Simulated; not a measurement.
**GaP monolayer under biaxial strain in the plane of the sheet**

Wanted: the shifts of the zone-centre modes of GaP monolayer with strain.

Method: DFT LDA, scalar-relativistic, plane waves, PAW; PAW set soft_1.

This is a report of a sequence of runs, with most program output left out.

## (1) The structure

The cell holds 2 atoms: 1 Ga and 1 P. Cell: a = 3.900 Å, b = 3.900 Å, c = 24.600 Å, α = 90.0°, β = 90.0°, γ = 120.0°. Vacuum lies along c. The height across the vacuum is the one that the program set for its solve, not the one typed.

## (2) Relaxation

The cell and atoms are relaxed, since residual forces and stress would shift the frequencies. The program lengthens the typed cell of 20.0 Å along the normal to 24.6 Å, as its cut-off of the electrostatics needs, and moves no atom.

input.yaml reads:

```yaml
crystal:
  lattice:
    - [3.9, 0.0, 0.0]
    - [-1.95, 3.3775, 0.0]
    - [0.0, 0.0, 20.0]
  atoms:
    - { symbol: Ga, position: [0.333333, 0.666667, 0.51] }
    - { symbol: P, position: [0.666667, 0.333333, 0.49] }
  periodic: [true, true, false]
kpoints:
  mp_grid: { grid: [9, 9, 1] }
hamiltonian:
  xc: lda
  pseudopotentials: { kind: paw, paw: { folder: soft_1 }, xc_functional: pbe }
scf:
  occupations: { method: gaussian, width: 0.02 }
output:
  forces: true
  stress: true
  eigenvalues: true
  write_density: true
  write_potential: true
  elf: true
  volumetric_format: npy
relax:
  adjacent_minimum: "off"
  f_tol: 0.005
  max_steps: 80
  cell: { stress_2d_tol: 0.02 }
```

Command:

```console
$ dft run input.yaml --threads 4 --pin off --max-ram 16384MiB --backend cpu --events-out ev --progress --plain --runs-dir out
```

Run time: 9.4 s. Hardware: 4 threads of Arm Neoverse V2, shared host; peak memory 0.52 GiB.

Step by step:

| step | energy less that of the first step (eV) | largest force component (eV/Å) | volume (Å³) |
| --- | --- | --- | --- |
| 1 | 0.0000 | 0.1707 | 324.04 |
| 2 | -0.0272 | 0.1191 | 317.06 |
| 3 | -0.0362 | 0.0325 | 310.41 |
| 4 | -0.0364 | 0.0293 | 312.90 |
| 5 | -0.0371 | 0.0013 | 312.04 |
| 6* | -0.0369 | 0.0013 | 312.04 |

Relaxation steps marked * repeat the geometry before them on a plane-wave basis chosen anew for their cell, so energy and pressure can jump there.

Forces are held to the 6 operations that the run works with; a distortion that breaks them can't arise in this run.

| cell as run | before | after | change |
| --- | --- | --- | --- |
| a (Å) | 3.900 | 3.827 | -1.9 % |
| b (Å) | 3.900 | 3.827 | -1.9 % |

The atoms that moved most (Å, along periodic axes as changes of fractional coordinates times the final cell, across vacuum about the mean position):

| atom | dx | dy | dz | length |
| --- | --- | --- | --- | --- |
| Ga1 | 0.000 | 0.000 | -0.030 | 0.030 |
| P2 | 0.000 | 0.000 | 0.030 | 0.030 |

Final coordinates:

```xyz
2
Lattice="3.8271 0.0000 0.0000 -1.9136 3.3144 0.0000 0.0000 0.0000 24.6000" Properties=species:S:1:pos:R:3
Ga    0.0000    2.2096   10.1702
P     1.9136    1.1048    9.8298
```

This step gave:

```yaml
gap_on_the_k_mesh: 1.834 eV
area_per_atom: 6.342 Å²
```

Valence density in the ac plane at fractional y = 0.333, with atoms of P within 0.2 Å of it. It is the smooth field of the valence electrons, not physical close to the nuclei.

Values in e/Å³, 24 rows by 14 columns, each cell a mean:
```
0.00 0.00 0.00 0.00 0.00 0.00 0.00 0.00 0.00 0.00 0.00 0.00 0.00 0.00
0.00 0.00 0.00 0.00 0.00 0.00 0.00 0.00 0.00 0.00 0.00 0.00 0.00 0.00
0.00 0.00 0.00 0.00 0.00 0.00 0.00 0.00 0.00 0.00 0.00 0.00 0.00 0.00
0.00 0.00 0.00 0.00 0.00 0.00 0.00 0.00 0.00 0.00 0.00 0.00 0.00 0.00
0.00 0.00 0.00 0.00 0.00 0.00 0.00 0.00 0.00 0.00 0.00 0.00 0.00 0.00
0.00 0.00 0.00 0.00 0.00 0.00 0.00 0.00 0.00 0.00 0.00 0.00 0.00 0.00
0.00 0.00 0.00 0.00 0.00 0.00 0.00 0.00 0.00 0.00 0.00 0.00 0.00 0.00
0.00 0.00 0.00 0.00 0.00 0.00 0.00 0.00 0.00 0.00 0.00 0.00 0.00 0.00
0.00 0.00 0.00 0.00 0.00 0.00 0.00 0.00 0.00 0.00 0.00 0.00 0.00 0.00
0.00 0.00 0.00 0.00 0.00 0.00 0.00 0.00 0.00 0.00 0.00 0.00 0.00 0.00
0.00 0.00 0.00 0.00 0.00 0.00 0.00 0.00 0.00 0.00 0.00 0.00 0.00 0.00
0.00 0.00 0.00 0.00 0.00 0.00 0.00 0.00 0.00 0.00 0.00 0.00 0.00 0.00
0.03 0.03 0.03 0.03 0.03 0.03 0.04 0.04 0.05 0.05 0.05 0.05 0.04 0.03
0.19 0.17 0.16 0.17 0.18 0.24 0.31 0.42 0.45 0.44 0.44 0.43 0.35 0.26
0.25 0.20 0.17 0.18 0.23 0.35 0.52 0.66 0.52 0.36 0.43 0.62 0.60 0.42
0.06 0.04 0.03 0.04 0.05 0.08 0.12 0.19 0.25 0.28 0.27 0.21 0.14 0.09
0.00 0.00 0.00 0.00 0.00 0.01 0.01 0.01 0.01 0.01 0.01 0.01 0.01 0.01
0.00 0.00 0.00 0.00 0.00 0.00 0.00 0.00 0.00 0.00 0.00 0.00 0.00 0.00
0.00 0.00 0.00 0.00 0.00 0.00 0.00 0.00 0.00 0.00 0.00 0.00 0.00 0.00
0.00 0.00 0.00 0.00 0.00 0.00 0.00 0.00 0.00 0.00 0.00 0.00 0.00 0.00
0.00 0.00 0.00 0.00 0.00 0.00 0.00 0.00 0.00 0.00 0.00 0.00 0.00 0.00
0.00 0.00 0.00 0.00 0.00 0.00 0.00 0.00 0.00 0.00 0.00 0.00 0.00 0.00
0.00 0.00 0.00 0.00 0.00 0.00 0.00 0.00 0.00 0.00 0.00 0.00 0.00 0.00
0.00 0.00 0.00 0.00 0.00 0.00 0.00 0.00 0.00 0.00 0.00 0.00 0.00 0.00
```
Columns run along a (3.8 Å), rows up along c (24.6 Å). Atoms in or near the plane, at fractional coordinates: P at (0.67, 0.40).

Electrostatic potential energy in the ac plane at fractional y = 0.333, with atoms of P within 0.2 Å of it. With pseudopotentials it is smooth inside the atoms' cores, unlike the true potential.

Values in eV, 24 rows by 14 columns, each cell a mean:
```
  0   0   0   0   0   0   0   0   0   0   0   0   0   0
  0   0   0   0   0   0   0   0   0   0   0   0   0   0
  0   0   0   0   0   0   0   0   0   0   0   0   0   0
  0   0   0   0   0   0   0   0   0   0   0   0   0   0
  0   0   0   0   0   0   0   0   0   0   0   0   0   0
  0   0   0   0   0   0   0   0   0   0   0   0   0   0
  0   0   0   0   0   0   0   0   0   0   0   0   0   0
  0   0   0   0   0   0   0   0   0   0   0   0   0   0
  0   0   0   0   0   0   0   0   0   0   0   0   0   0
  0   0   0   0   0   0   0   0   0   0   0   0   0   0
  0   0   0   0   0   0   0   0   0   0   0   0   0   0
  0   0   0   0   0   0   0   0   0   0   0   0   0   0
 -1  -1  -1  -1  -1  -1  -1  -1  -1  -1  -1  -1  -1  -1
 -4  -5  -6  -6  -5  -5  -6  -9 -10 -10 -10  -9  -7  -5
 -5  -5  -6  -6  -5  -7 -11 -13 -13 -13 -13 -13 -12  -9
 -1  -1  -1  -1  -1  -1  -2  -4  -5  -5  -5  -4  -2  -1
  0   0   0   0   0   0   0   0   0   0   0   0   0   0
  0   0   0   0   0   0   0   0   0   0   0   0   0   0
  0   0   0   0   0   0   0   0   0   0   0   0   0   0
  0   0   0   0   0   0   0   0   0   0   0   0   0   0
  0   0   0   0   0   0   0   0   0   0   0   0   0   0
  0   0   0   0   0   0   0   0   0   0   0   0   0   0
  0   0   0   0   0   0   0   0   0   0   0   0   0   0
  0   0   0   0   0   0   0   0   0   0   0   0   0   0
```
Columns run along a (3.8 Å; values clipped at the 3rd and 97th percentile), rows up along c (24.6 Å). Atoms in or near the plane, at fractional coordinates: P at (0.67, 0.40).

ELF in the ac plane at fractional y = 0.333, with atoms of P within 0.2 Å of it. It is the smooth field of the valence electrons, not physical close to the nuclei.

Values, 24 rows by 14 columns, each cell a mean:
```
0.00 0.00 0.00 0.00 0.00 0.00 0.00 0.00 0.00 0.00 0.00 0.00 0.00 0.00
0.00 0.00 0.00 0.00 0.00 0.00 0.00 0.00 0.00 0.00 0.00 0.00 0.00 0.00
0.00 0.00 0.00 0.00 0.00 0.00 0.00 0.00 0.00 0.00 0.00 0.00 0.00 0.00
0.00 0.00 0.00 0.00 0.00 0.00 0.00 0.00 0.00 0.00 0.00 0.00 0.00 0.00
0.00 0.00 0.00 0.00 0.00 0.00 0.00 0.00 0.00 0.00 0.00 0.00 0.00 0.00
0.00 0.00 0.00 0.00 0.00 0.00 0.00 0.00 0.00 0.00 0.00 0.00 0.00 0.00
0.00 0.00 0.00 0.00 0.00 0.00 0.00 0.00 0.00 0.00 0.00 0.00 0.00 0.00
0.00 0.00 0.00 0.00 0.00 0.00 0.00 0.00 0.00 0.00 0.00 0.00 0.00 0.00
0.00 0.00 0.00 0.00 0.00 0.00 0.00 0.00 0.00 0.00 0.00 0.00 0.00 0.00
0.00 0.00 0.00 0.00 0.00 0.00 0.00 0.00 0.00 0.00 0.00 0.00 0.00 0.00
0.00 0.00 0.00 0.00 0.00 0.00 0.00 0.00 0.01 0.01 0.01 0.00 0.00 0.00
0.03 0.02 0.02 0.02 0.02 0.04 0.05 0.08 0.10 0.11 0.10 0.09 0.06 0.04
0.21 0.17 0.15 0.16 0.20 0.27 0.34 0.43 0.47 0.49 0.48 0.44 0.37 0.30
0.48 0.34 0.29 0.31 0.42 0.61 0.72 0.75 0.68 0.62 0.65 0.73 0.74 0.67
0.55 0.34 0.25 0.29 0.47 0.71 0.80 0.68 0.37 0.22 0.27 0.57 0.80 0.77
0.32 0.16 0.09 0.12 0.25 0.50 0.68 0.81 0.86 0.87 0.87 0.83 0.74 0.59
0.05 0.02 0.01 0.01 0.04 0.11 0.22 0.35 0.43 0.47 0.45 0.38 0.27 0.15
0.00 0.00 0.00 0.00 0.00 0.01 0.01 0.03 0.04 0.05 0.04 0.03 0.02 0.01
0.00 0.00 0.00 0.00 0.00 0.00 0.00 0.00 0.00 0.00 0.00 0.00 0.00 0.00
0.00 0.00 0.00 0.00 0.00 0.00 0.00 0.00 0.00 0.00 0.00 0.00 0.00 0.00
0.00 0.00 0.00 0.00 0.00 0.00 0.00 0.00 0.00 0.00 0.00 0.00 0.00 0.00
0.00 0.00 0.00 0.00 0.00 0.00 0.00 0.00 0.00 0.00 0.00 0.00 0.00 0.00
0.00 0.00 0.00 0.00 0.00 0.00 0.00 0.00 0.00 0.00 0.00 0.00 0.00 0.00
0.00 0.00 0.00 0.00 0.00 0.00 0.00 0.00 0.00 0.00 0.00 0.00 0.00 0.00
```
Columns run along a (3.8 Å), rows up along c (24.6 Å). Atoms in or near the plane, at fractional coordinates: P at (0.67, 0.40).

## (3) Tight relaxation

Phonons need small forces and stress, so the relaxation is finished with tight tolerances on 9×9×1 k points.

input.yaml, the sections that differ from step 2:

```yaml
crystal:
  lattice:
    - [3.8271330112, 0.0, 0.0]
    - [-1.9135665056, 3.3143944114, 0.0]
    - [0.0, 0.0, 24.6]
  atoms:
    - { symbol: Ga, position: [0.3333333333, 0.6666666667, 0.4134216414] }
    - { symbol: P, position: [0.6666666667, 0.3333333333, 0.3995864887] }
  periodic: [true, true, false]
scf:
  occupations: { method: fixed }
output:
  forces: true
  stress: true
  eigenvalues: true
relax:
  adjacent_minimum: "off"
  f_tol: 0.001
  max_steps: 60
  cell: { stress_2d_tol: 0.002 }
# kpoints, hamiltonian: as in step 2
```

Elapsed: 6 s, on 4 threads; peak memory 0.5 GiB; 22 s of CPU time.

Little changed from the start: no atom moved by 0.005 Å and no cell edge by 0.1 %.

Numbers from this step:

```yaml
gap_on_the_k_mesh: 1.839 eV
area_per_atom: 6.34 Å²
```

The largest force component left is 0.46 meV/Å, within the tolerances set.

## (4) Modes at rest

Phonons follow from the second derivative of the energy, found here by linear response.

The modes at rest are the reference of the series.

input.yaml, the sections that differ from step 3:

```yaml
crystal:
  lattice:
    - [3.8265854245, 0.0, 0.0]
    - [-1.9132927123, 3.3139201874, 0.0]
    - [0.0, 0.0, 24.6]
  atoms:
    - { symbol: Ga, position: [0.3333333333, 0.6666666667, 0.4134533489] }
    - { symbol: P, position: [0.6666666667, 0.3333333333, 0.3995547812] }
  periodic: [true, true, false]
output:
  eigenvalues: true
phonons:
  method: dfpt
# kpoints, hamiltonian, scf: as in step 3
# relax: removed
```

The job ended after 13 s (4 threads; peak memory 0.74 GiB).

This step gave:

```
sum-rule residual before enforcement                    : 1.02e-4 eV/Å²
point group                                             : 3m
highest optical mode at the zone centre (no LO-TO term) : 436.5 cm⁻¹
lowest optical zone-centre mode                         : 119.1 cm⁻¹
```

Without the LO-TO term. Patterns of degenerate modes are one choice out of their space. Modes at Γ, with each element's share of the kinetic energy:

| mode | frequency (cm⁻¹) | symmetry | Ga % | P % |
| --- | --- | --- | --- | --- |
| 1 | 0.0 | acoustic | 69 | 31 |
| 2 | 0.0 | acoustic | 69 | 31 |
| 3 | 0.0 | acoustic | 69 | 31 |
| 4 | 119.1 | A1 | 31 | 69 |
| 5 | 436.5 | E | 31 | 69 |
| 6 | 436.5 | E | 31 | 69 |

Displacements in mode 4 (119.1 cm⁻¹), the largest set to 1:
```
Ga1  0.00  0.00 -0.44
P2   0.00  0.00  1.00
```

Displacements in mode 5 (436.5 cm⁻¹), the largest set to 1:
```
Ga1  0.00 -0.44  0.00
P2   0.00  1.00  0.00
```

Before it was imposed, the acoustic sum rule was missed by 1.0e-4 eV/Å². Small misses are needed for a sound result but don't prove that mesh and cutoff are converged. The lowest optical mode is real, 119 cm⁻¹.

## (5) Relaxation of a member: biaxial strain of +5 % in the plane of the sheet

The cell takes a biaxial strain of +5 % in the plane of the sheet. The cell is held, and the atoms relax in it.

input.yaml, the sections that differ from step 4:

```yaml
crystal:
  lattice:
    - [4.0179146959, 0.0, 0.0]
    - [-2.0089573479, 3.4796161969, 0.0]
    - [0.0, 0.0, 24.6]
  atoms:
    - { symbol: Ga, position: [0.3333333333, 0.6666666667, 0.4101609079] }
    - { symbol: P, position: [0.6666666667, 0.3333333333, 0.4028472222] }
  periodic: [true, true, false]
output:
  forces: true
  stress: true
  eigenvalues: true
relax:
  adjacent_minimum: "off"
  f_tol: 0.001
  max_steps: 60
# kpoints, hamiltonian, scf: as in step 4
# phonons: removed
```

It took 4.4 s on 4 threads; peak memory 0.51 GiB.

Step by step:

| step | energy less that of the first step (eV) | largest force component (eV/Å) |
| --- | --- | --- |
| 1 | 0.0000 | 0.0062 |
| 2 | 0.0000 | 0.0056 |
| 3 | -0.0001 | 0.0006 |

The run keeps the 6 symmetry operations that it works with, so distortions that break them were not tested.

The relaxed structure:

```
Ga P
1.0
     4.01791    0.00000    0.00000
    -2.00896    3.47962    0.00000
     0.00000    0.00000   24.60000
Ga P
1 1
Direct
  0.33333 0.66667 0.40980
  0.66667 0.33333 0.40321
```

Numbers from this step:

- gap on the k-mesh: 0.4275 eV
- area per atom: 6.99 Å²

The largest force component left is 0.74 meV/Å.

## (6) Modes of this member: biaxial strain of +5 % in the plane of the sheet

The zone-centre modes follow for biaxial strain of +5 % in the plane of the sheet.

input.yaml, the sections that differ from step 5:

```yaml
crystal:
  lattice:
    - [4.0179146959, 0.0, 0.0]
    - [-2.0089573479, 3.4796161969, 0.0]
    - [0.0, 0.0, 24.6]
  atoms:
    - { symbol: Ga, position: [0.3333333333, 0.6666666667, 0.4097972728] }
    - { symbol: P, position: [0.6666666667, 0.3333333333, 0.4032108573] }
  periodic: [true, true, false]
output:
  eigenvalues: true
phonons:
  method: dfpt
# kpoints, hamiltonian, scf: as in step 5
# relax: removed
```

Run time: 15 s. Hardware: 4 threads; peak memory 0.79 GiB.

Numbers from this step:

```
sum-rule residual before enforcement                    : 1.10e-4 eV/Å²
highest optical mode at the zone centre (no LO-TO term) : 365.4 cm⁻¹
lowest optical zone-centre mode                         : 58.13 cm⁻¹
```

Without the LO-TO term. Patterns of degenerate modes are one choice out of their space. The modes at Γ (shares of kinetic energy by element, %):

| mode | frequency (cm⁻¹) | symmetry | Ga % | P % |
| --- | --- | --- | --- | --- |
| 1 | 0.0 | acoustic | 69 | 31 |
| 2 | 0.0 | acoustic | 69 | 31 |
| 3 | 0.0 | acoustic | 69 | 31 |
| 4 | 58.1 | A1 | 31 | 69 |
| 5 | 365.4 | E | 31 | 69 |
| 6 | 365.4 | E | 31 | 69 |

Displacements in mode 4 (58.1 cm⁻¹), the largest set to 1:
```
Ga1  0.00  0.00 -0.44
P2   0.00  0.00  1.00
```

Displacements in mode 5 (365.4 cm⁻¹), the largest set to 1:
```
Ga1  0.00 -0.44  0.00
P2   0.00  1.00  0.00
```

The lowest optical mode is real, 58.1 cm⁻¹, and the highest lies at 365.4 cm⁻¹.

## (7) A member of the series: biaxial strain of -3 % in the plane of the sheet

The cell takes a biaxial strain of -3 % in the plane of the sheet. The cell is held, and the atoms relax in it.

input.yaml, the sections that differ from step 6:

```yaml
crystal:
  lattice:
    - [3.7117878618, 0.0, 0.0]
    - [-1.8558939309, 3.2145025818, 0.0]
    - [0.0, 0.0, 24.6]
  atoms:
    - { symbol: Ga, position: [0.3333333333, 0.6666666667, 0.4153884812] }
    - { symbol: P, position: [0.6666666667, 0.3333333333, 0.3976196489] }
  periodic: [true, true, false]
output:
  forces: true
  stress: true
  eigenvalues: true
relax:
  adjacent_minimum: "off"
  f_tol: 0.001
  max_steps: 60
# kpoints, hamiltonian, scf: as in step 6
# phonons: removed
```

The job ended after 6 s (4 threads; peak memory 0.48 GiB; 22 s of CPU time).

Relaxation path:

| step | energy less that of the first step (eV) | largest force component (eV/Å) |
| --- | --- | --- |
| 1 | 0.0000 | 0.0957 |
| 2 | -0.0012 | 0.0684 |
| 3 | -0.0024 | 0.0093 |
| 4 | -0.0024 | 0.0003 |
| 5 | -0.0024 | 0.0003 |

Forces are held to the 6 operations that the run works with; a distortion that breaks them can't arise in this run.

The atoms that moved most (Å):

| atom | dx | dy | dz | length |
| --- | --- | --- | --- | --- |
| Ga1 | 0.000 | 0.000 | 0.024 | 0.024 |
| P2 | 0.000 | 0.000 | -0.024 | 0.024 |

Final coordinates:

```xyz
2
Lattice="3.7118 0.0000 0.0000 -1.8559 3.2145 0.0000 0.0000 0.0000 24.6000" Properties=species:S:1:pos:R:3
Ga    0.0000    2.1430   10.2424
P     1.8559    1.0715    9.7576
```

Numbers from this step:

```
gap on the k-mesh : 2.069 eV
area per atom     : 5.966 Å²
```

The largest force component left is 0.31 meV/Å.

For the gap on the k-mesh, step 5 gave 0.427 eV; this run, with strain -3 %, gives 2.07 eV.

## (8) Zone-centre modes of the member: biaxial strain of -3 % in the plane of the sheet

The zone-centre modes follow for biaxial strain of -3 % in the plane of the sheet.

input.yaml, the sections that differ from step 7:

```yaml
crystal:
  lattice:
    - [3.7117878618, 0.0, 0.0]
    - [-1.8558939309, 3.2145025818, 0.0]
    - [0.0, 0.0, 24.6]
  atoms:
    - { symbol: Ga, position: [0.3333333333, 0.6666666667, 0.4163564044] }
    - { symbol: P, position: [0.6666666667, 0.3333333333, 0.3966517257] }
  periodic: [true, true, false]
output:
  eigenvalues: true
phonons:
  method: dfpt
# kpoints, hamiltonian, scf: as in step 7
# relax: removed
```

The job ended after 11 s (4 threads; peak memory 0.71 GiB; 42 s of CPU time).

This step gave:

| Item | Value |
| --- | --- |
| sum-rule residual before enforcement | 1.25e-4 eV/Å² |
| highest optical mode at the zone centre (no LO-TO term) | 465.1 cm⁻¹ |
| lowest optical zone-centre mode | 169.8 cm⁻¹ |

Without the LO-TO term. Patterns of degenerate modes are one choice out of their space. The modes at Γ (shares of kinetic energy by element, %):

| mode | frequency (cm⁻¹) | symmetry | Ga % | P % |
| --- | --- | --- | --- | --- |
| 1 | 0.0 | acoustic | 69 | 31 |
| 2 | 0.0 | acoustic | 69 | 31 |
| 3 | 0.0 | acoustic | 69 | 31 |
| 4 | 169.8 | A1 | 31 | 69 |
| 5 | 465.1 | E | 31 | 69 |
| 6 | 465.1 | E | 31 | 69 |

Displacements in mode 4 (169.8 cm⁻¹), the largest set to 1:
```
Ga1  0.00  0.00 -0.44
P2   0.00  0.00  1.00
```

Displacements in mode 5 (465.1 cm⁻¹), the largest set to 1:
```
Ga1  0.00 -0.44  0.00
P2   0.00  1.00  0.00
```

The lowest optical mode is real, 170 cm⁻¹, and the highest lies at 465.1 cm⁻¹.

## (9) All members side by side

The members are set side by side, also those not shown above.

Energies are extrapolated to zero smearing, and E0 is that at rest; the cell is clamped and the atoms are relaxed. State of the crystal along the series:

| strain (%) | E - E0 (meV/atom) | gap on mesh (eV) |
| --- | --- | --- |
| -3 | 34.2 | 2.069 |
| -2 | 15.1 | 2.09 |
| -1 | 3.746 | 2.111 |
| 0 | 0 | 1.839 |
| 1 | 3.66 | 1.534 |
| 2 | 14.46 | 1.237 |
| 3 | 32.08 | 0.9508 |
| 4 | 56.09 | 0.678 |
| 5 | 86.02 | 0.4275 |

Optical modes are counted from below at rest and tracked from member to member by their patterns, and modes that stay within 0.3 cm⁻¹ of each other stand once; labels, where given, are those at rest; the cell is clamped and the atoms are relaxed. Optical modes along the series:

| strain (%) | optical mode 1 A1 (cm⁻¹) | optical mode 2 E (cm⁻¹) |
| --- | --- | --- |
| -3 | 169.8 | 465.1 |
| -2 | 152.7 | 456.9 |
| -1 | 135.8 | 447.3 |
| 0 | 119.1 | 436.5 |
| 1 | 103.3 | 424.4 |
| 2 | 88.36 | 411.1 |
| 3 | 74.96 | 396.7 |
| 4 | 63.23 | 381.6 |
| 5 | 58.13 | 365.4 |

Value and slope at zero strain of a cubic (a lower polynomial where under five rows exist) through the rows within 2 % of rest. Slopes at rest:

| mode | frequency (cm⁻¹) | shift per percent of strain (cm⁻¹) |
| --- | --- | --- |
| optical mode 1 A1 | 119.1 | -16.31 |
| optical mode 2 E | 436.5 | -11.48 |

## (10) Results

| Quantity | Value |
| --- | --- |
| members | 9 |
| highest optical mode at the zone centre (no LO-TO term), at rest | 436.5 cm⁻¹ |
| optical mode 1 A1, shift per percent | -16.31 cm⁻¹ |
| optical mode 2 E, shift per percent | -11.48 cm⁻¹ |

The fastest shift in the table of slopes is -16.3 cm⁻¹ for each percent (optical mode 1 A1). These are harmonic frequencies at zero temperature: anharmonic shifts, linewidths and thermal expansion are left out. The starting cell was built on a prototype and not taken from a measurement. The PAW files were made for PBE; the program adapts parts of them to the functional of the run, but their partial waves stay those of PBE, an approximation that was not tested in this session. Only the zone centre was solved, so an instability at another wavevector cannot show here. In a sheet the LO-TO splitting vanishes at the zone centre, so no such term is missing here.

[Logs are printed without paths, hosts, clocks, repeated set-up lines and the standing remarks that a program may print on its own settings, such as how far it seeks lower states.]

[Hosts, paths, dates, database ids (printed as entryN), source tags and the programs' standing remarks are cut or masked in the printed files.]
